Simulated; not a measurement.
# Simulated STM of 1T-SbSI, 2 layers, AB, part 4 of 4

Aim: Tersoff-Hamann images and vacuum spectra of 1T-SbSI, 2 layers, AB.

Plane-wave DFT, PBE-D4, built-in PAW (the session's first sound run).

So far. Step 4 (Another functional: hamiltonian.xc = "rpbe"): The gap is 1.33 eV. Step 5 (Another functional: hamiltonian.xc = "hse06"): The gap is 1.90 eV, with the valence edge 6.40 eV and the conduction edge 4.51 eV under the upper vacuum level.

### 6. Varying the input

This step: plane-wave DFT, PBE-D4, built-in PAW; Tersoff-Hamann images.

A run with a changed input: it repeats the earlier run that gave the images with kpoints.mp_grid.grid from [18, 18, 1] to [4, 4, 1]; its output block differs too.

File input.yaml:

```yaml
crystal:
  lattice:
    - [4.0187200831, 0.0, 0.0]
    - [-2.0093600416, 3.4803136827, 0.0]
    - [0.0, 0.0, 27.0532290972]
  atoms:
    - { symbol: I, position: [0.6666666667, 0.3333333333, 0.3141953949] }
    - { symbol: Sb, position: [0.0, 0.0, 0.3934518483] }
    - { symbol: S, position: [0.3333333333, 0.6666666667, 0.4426485247] }
    - { symbol: I, position: [0.0, 0.0, 0.5572949866] }
    - { symbol: Sb, position: [0.3333333333, 0.6666666667, 0.6365712616] }
    - { symbol: S, position: [0.6666666667, 0.3333333333, 0.6858046051] }
kpoints:
  mp_grid: { grid: [4, 4, 1] }
hamiltonian:
  xc: pbe
  dispersion: d4
scf:
  occupations: { method: fermi_dirac, width: 0.05 }
  convergence: { dr2_threshold: 1.0e-09 }
  n_extra_bands: 13
efield:
  axis: 3
  dipole_correction: true
  ramp_position: 0.97
  ramp_width: 0.06
output:
  band_densities: [{ e_range: [-1.5, 0] }, { e_range: [0, 1.5] }]
  write_potential: true
  write_density: true
  volumetric_format: npy
```

Launch:

```sh
$ dft run input.yaml --threads 4 --pin off --max-ram 6144MiB --backend cpu --events-out ev --progress --plain --runs-dir out
```

Numbers of over 12 decimals in the logs are rounded to 6 here.

The program printed:

```text
[...]
Crystal: 6 atoms, lattice volume = 378.377 Å³
Basis set: ecut = 420 eV, 7435 PW (Γ)
Bands: 51, of which v1, the nominal top of the filled ones, is band 38 counted from 1 (37 counted from 0)
Symmetry: 6 space group operations
[...]
k-points: 4 of 16 (time reversal used)
[...]
SCF iter   1: F=—  HF=-29802.464014 eV  |F-HF|=—  |Δ(HF+E_count)|=         —  Δρ=1.45e-3  dr2=3.71e-2  ethr=1.77e-3  p=-0.023 e·Å  D=-1.09e-2 V/Å  ΔV_dip=0.30 eV  dr2_dipole=2.98e-3  V_vac-E_F(+/−)=5.00/4.71 eV  ⟨swp⟩=12.8  Hψ=1120  notcnv=0  defer=4
[...]
SCF iter  11: F=-29802.460355 eV  HF=-29802.460355 eV  |F-HF|=3.06e-10  |Δ(HF+E_count)|=   1.53e-9  Δρ=2.53e-7  dr2=3.67e-10  ethr=1.32e-12  p=-0.057 e·Å  D=-2.71e-2 V/Å  ΔV_dip=0.73 eV  dr2_dipole=1.24e-11  V_vac-E_F(+/−)=5.41/4.67 eV  ⟨swp⟩=13.8  Hψ=1011  notcnv=0
SCF 1 converged in 11 iterations: F = -29802.460355 eV  dr2 = 3.67e-10
[...]
SCF converged after 11 iterations
Free energy (F): -29802.460355 eV
[...]
Internal energy: -29802.460355 eV  (E = F + TS)
E sigma→0 (E₀):  -29802.460355 eV
Entropy (-TS):   -0.000000 eV (-0.000 meV/atom)
Fermi energy:    0.984315 eV
Dipole field:    D = -0.027061 V/Å  (p = -0.056585 e·Å, saw-weighted, corrected)
Work function:   Φ+ = 5.4063 eV   Φ− = 4.6742 eV
[...]
--- Band table (eV) ---
  k-point 0: bands = [... 34 lower, -0.4574, -0.1687, -0.1687, -0.1088, 1.6779, 2.1537, 2.3884, 2.3884, ... 9 higher]
  k-point 1: bands = [... 34 lower, -0.7343, -0.4229, -0.2131, 0.1341, 2.0026, 2.4405, 3.1030, 3.3543, ... 9 higher]
  k-point 2: bands = [... 34 lower, -1.0183, -0.9510, -0.6925, -0.5203, 2.0933, 2.4180, 3.4427, 3.6014, ... 9 higher]
  k-point 3: bands = [... 34 lower, -1.3741, -1.0311, -0.2567, 0.1867, 2.8374, 3.1550, 3.4228, 3.5070, ... 9 higher]
--- Band densities, each state counted as filled ---
  window                                       electrons  max residual (eV)  cut levels
  e_range: [-1.5, 0]                            4.375000             2.9e-6           0
  e_range: [0, 1.5]                             2.750000             6.6e-5           0
```

Wall time 2.6 s (4 threads of Arm Neoverse V2, shared host); peak memory 0.66 GiB.

| quantity | this run | earlier run | difference |
| --- | --- | --- | --- |
| dipole along the normal (e·Å) | -0.05659 | -0.05662 | 3.4e-5 |
| decay constant at -1.5 V (Å⁻¹) | 1.379 | 1.359 | 0.020 |
| corrugation at -1.5 V, setpoint from 2.5 Å (Å) | 0.6960 | 0.6800 | 0.016 |
| decay constant at +1.5 V (Å⁻¹) | 1.105 | 1.096 | 0.0095 |
| corrugation at +1.5 V, setpoint from 2.5 Å (Å) | 0.3695 | 0.2847 | 0.085 |

What moves beyond 0.01 in its unit (for the dipole 0.5 % and 5e-5 e·Å, for corrugations under 0.1 Å a tenth of their size): corrugation at +1.5 V, setpoint from 2.5 Å (+0.0848 Å), decay constant at -1.5 V (+0.0199 Å⁻¹) and corrugation at -1.5 V, setpoint from 2.5 Å (+0.016 Å).

The change shows in the results, which are not taken further.

### 7. Varying the input: efield.ramp_width = 0.15

Another changed input: it repeats the earlier run that gave the images with efield.ramp_width from 0.06 to 0.15; its output block differs too.

Edit input.yaml of step 6 so:

```diff
@@ -13,3 +13,3 @@
 kpoints:
-  mp_grid: { grid: [4, 4, 1] }
+  mp_grid: { grid: [18, 18, 1] }
 hamiltonian:
@@ -25,3 +25,3 @@
   ramp_position: 0.97
-  ramp_width: 0.06
+  ramp_width: 0.15
 output:
```

The program printed:

```text
[...]
Crystal: 6 atoms, lattice volume = 378.377 Å³
Basis set: ecut = 420 eV, 7435 PW (Γ)
Bands: 51, of which v1, the nominal top of the filled ones, is band 38 counted from 1 (37 counted from 0)
Symmetry: 6 space group operations
[...]
k-points: 37 of 324 (time reversal used)
[...]
SCF iter   1: F=—  HF=-29802.481237 eV  |F-HF|=—  |Δ(HF+E_count)|=         —  Δρ=1.39e-3  dr2=4.22e-2  ethr=1.77e-3  p=-0.024 e·Å  D=-1.15e-2 V/Å  ΔV_dip=0.31 eV  dr2_dipole=6.01e-3  V_vac-E_F(+/−)=4.91/4.59 eV  ⟨swp⟩=12.5  Hψ=10408  notcnv=0  defer=35
[...]
SCF iter  11: F=-29802.478595 eV  HF=-29802.478595 eV  |F-HF|=3.89e-10  |Δ(HF+E_count)|=   1.39e-9  Δρ=3.08e-7  dr2=4.32e-10  ethr=1.32e-12  p=-0.057 e·Å  D=-2.71e-2 V/Å  ΔV_dip=0.73 eV  dr2_dipole=4.79e-11  V_vac-E_F(+/−)=5.31/4.57 eV  ⟨swp⟩=13.3  Hψ=8963  notcnv=0
SCF 1 converged in 11 iterations: F = -29802.478595 eV  dr2 = 4.32e-10
[...]
SCF converged after 11 iterations
Free energy (F): -29802.478595 eV
[...]
Internal energy: -29802.478595 eV  (E = F + TS)
E sigma→0 (E₀):  -29802.478595 eV
Entropy (-TS):   -0.000000 eV (-0.000 meV/atom)
Fermi energy:    1.064289 eV
Dipole field:    D = -0.027080 V/Å  (p = -0.056626 e·Å, saw-weighted, corrected)
Work function:   Φ+ = 5.3055 eV   Φ− = 4.5728 eV
[...]
--- Band table (eV; the first three rows and the last of 37) ---
  k-point 0: bands = [... 34 lower, -0.5188, -0.2378, -0.2378, -0.1357, 1.6410, 2.1079, 2.3524, 2.3524, ... 9 higher]
  k-point 1: bands = [... 34 lower, -0.5324, -0.2526, -0.2497, 0.0071, 1.7458, 2.1469, 2.3702, 2.4069, ... 9 higher]
  k-point 2: bands = [... 34 lower, -0.5756, -0.2882, -0.0662, 0.2234, 1.8369, 2.1753, 2.5251, 2.5557, ... 9 higher]
  k-point 36: bands = [... 34 lower, -1.4783, -1.3719, -0.3384, -0.0584, 3.1094, 3.1624, 3.5544, 3.6631, ... 9 higher]
--- Band densities, each state counted as filled ---
  window                                       electrons  max residual (eV)  cut levels
  e_range: [-1.5, 0]                            3.450617             2.5e-6           0
  e_range: [0, 1.5]                             2.728395             4.6e-4           0
```

Elapsed: 21 s, on 4 threads; peak memory 1.2 GiB; 82 s of CPU time.

Numbers from this step:

| Quantity | Value |
| --- | --- |
| dipole along the normal | -0.05663 e·Å |
| decay constant at -1.5 V | 1.359 Å⁻¹ |
| decay constant at +1.5 V | 1.096 Å⁻¹ |
| step between the vacuum levels | 0.7327 eV |

Tip height over the top atom over a1 and a2. Constant current at the density 2.016e-04 e/Å^3, sample bias -1.5 V.

Ten even steps from '0' (2.10 Å) to '9' (2.78 Å):
```
111223344555555555443322111
111222334444444444332221111
222222233333333333222222211
222222222222222222222222222
332222222222222222222333333
333222111111111122233344444
443322110000011223344455554
544322100000012234455556555
554322100000122345566666666
654322100001223456667777766
654322100012234566777887776
654322100122345677888888877
654322111223456778889988877
654322112234567788999998877
654322122345677889999998877
654322223456778899999998877
654322234566788999999998876
543222234567889999999998876
543222345667889999999988766
432222345677899999999987765
332223345678899999999887654
322223455678889999988876554
221223456677888888887766543
211223455677888888877655432
111123455667777777766554321
111123445666777776665443211
011223345566666666554332211
```
Columns: a1 from 0 to 0.963; rows upwards: a2 from 0 to 0.963.

Tip height over the top atom over a1 and a2. Constant current at the density 1.905e-04 e/Å^3, sample bias +1.5 V.

Values in Å, 12 rows by 16 columns, each cell a mean:
```
2.36 2.38 2.40 2.43 2.46 2.49 2.51 2.52 2.52 2.50 2.48 2.45 2.42 2.39 2.37 2.36
2.39 2.41 2.43 2.45 2.48 2.49 2.50 2.51 2.50 2.48 2.46 2.44 2.42 2.40 2.39 2.38
2.44 2.45 2.46 2.48 2.49 2.50 2.50 2.50 2.49 2.48 2.46 2.45 2.44 2.43 2.43 2.43
2.48 2.48 2.49 2.50 2.50 2.50 2.50 2.50 2.49 2.49 2.48 2.48 2.48 2.48 2.48 2.48
2.51 2.51 2.51 2.50 2.50 2.50 2.50 2.51 2.51 2.51 2.52 2.53 2.53 2.54 2.53 2.52
2.53 2.51 2.50 2.50 2.50 2.50 2.51 2.52 2.53 2.55 2.57 2.58 2.58 2.58 2.56 2.55
2.52 2.50 2.49 2.48 2.48 2.49 2.51 2.53 2.56 2.59 2.61 2.61 2.61 2.60 2.58 2.55
2.50 2.47 2.46 2.46 2.47 2.49 2.52 2.55 2.58 2.61 2.63 2.63 2.62 2.59 2.56 2.53
2.45 2.43 2.43 2.44 2.46 2.49 2.53 2.57 2.60 2.62 2.63 2.62 2.60 2.56 2.53 2.49
2.41 2.40 2.40 2.42 2.45 2.49 2.53 2.57 2.59 2.60 2.60 2.58 2.56 2.51 2.48 2.44
2.37 2.37 2.38 2.41 2.45 2.49 2.53 2.55 2.57 2.57 2.56 2.54 2.50 2.46 2.42 2.39
2.35 2.36 2.38 2.42 2.45 2.49 2.52 2.54 2.54 2.54 2.52 2.49 2.45 2.42 2.38 2.36
```
Columns: a1 from 0 to 0.963; rows upwards: a2 from 0 to 0.963.

| quantity | this run | earlier run | difference |
| --- | --- | --- | --- |
| dipole along the normal (e·Å) | -0.05663 | -0.05662 | -6.4e-6 |
| decay constant at -1.5 V (Å⁻¹) | 1.359 | 1.359 | 3.4e-6 |
| corrugation at -1.5 V, setpoint from 2.5 Å (Å) | 0.6800 | 0.6800 | 9.9e-8 |
| decay constant at +1.5 V (Å⁻¹) | 1.096 | 1.096 | 1.1e-5 |
| corrugation at +1.5 V, setpoint from 2.5 Å (Å) | 0.2847 | 0.2847 | 2.2e-6 |

Nothing in the table moves by 0.01 in its unit (for the dipole 0.5 % and 5e-5 e·Å).

### 8. Summary of results

- filled states, sample bias -1 V, setpoint the mean density at 2.5 Å: corrugation 0.94 Å, highest over S
- filled states, sample bias -1 V, setpoint the mean density at 4 Å: corrugation 0.29 Å, highest over S
- filled states, sample bias -1.5 V, setpoint the mean density at 2.5 Å: corrugation 0.68 Å, highest over S
- filled states, sample bias -1.5 V, setpoint the mean density at 4 Å: corrugation 0.30 Å, highest over S
- filled states, sample bias -2.5 V, setpoint the mean density at 2.5 Å: corrugation 0.72 Å, highest over S
- filled states, sample bias -2.5 V, setpoint the mean density at 4 Å: corrugation 0.29 Å, highest over S
- empty states, sample bias +1 V, setpoint the mean density at 2.5 Å: corrugation 0.36 Å, highest over S
- empty states, sample bias +1 V, setpoint the mean density at 4 Å: corrugation 0.11 Å, highest over S
- empty states, sample bias +1.5 V, setpoint the mean density at 2.5 Å: corrugation 0.28 Å, highest over S
- empty states, sample bias +1.5 V, setpoint the mean density at 4 Å: corrugation 0.13 Å, highest over S
- empty states, sample bias +2.5 V, setpoint the mean density at 2.5 Å: corrugation 0.41 Å, highest over S
- empty states, sample bias +2.5 V, setpoint the mean density at 4 Å: corrugation 0.19 Å, highest over S

The bright spots lie over S in the filled states and over S in the empty states, with corrugations from 0.11 to 0.94 Å. Between 3 and 5 Å the density falls as exp(−2κz) with κ from 1.07 to 1.42 Å⁻¹, so the current drops by a factor of 8.5 to 17 per ångström. Biases count from the Fermi level of the run, which lies in the gap, so windows that don't reach a band edge give no image. The Tersoff-Hamann model takes an s-wave tip and leaves out forces between tip and sample. Images nearer than 3 Å are at the edge of what it can describe. Spin-orbit coupling is left out, which matters for the bands of elements this heavy.

[Logs are printed without paths, hosts, clocks, repeated set-up lines and the standing remarks that a program may print on its own settings, such as how far it seeks lower states.]

[Hosts, paths, dates, database ids (printed as entryN), source tags and the programs' standing remarks are cut or masked in the printed files.]
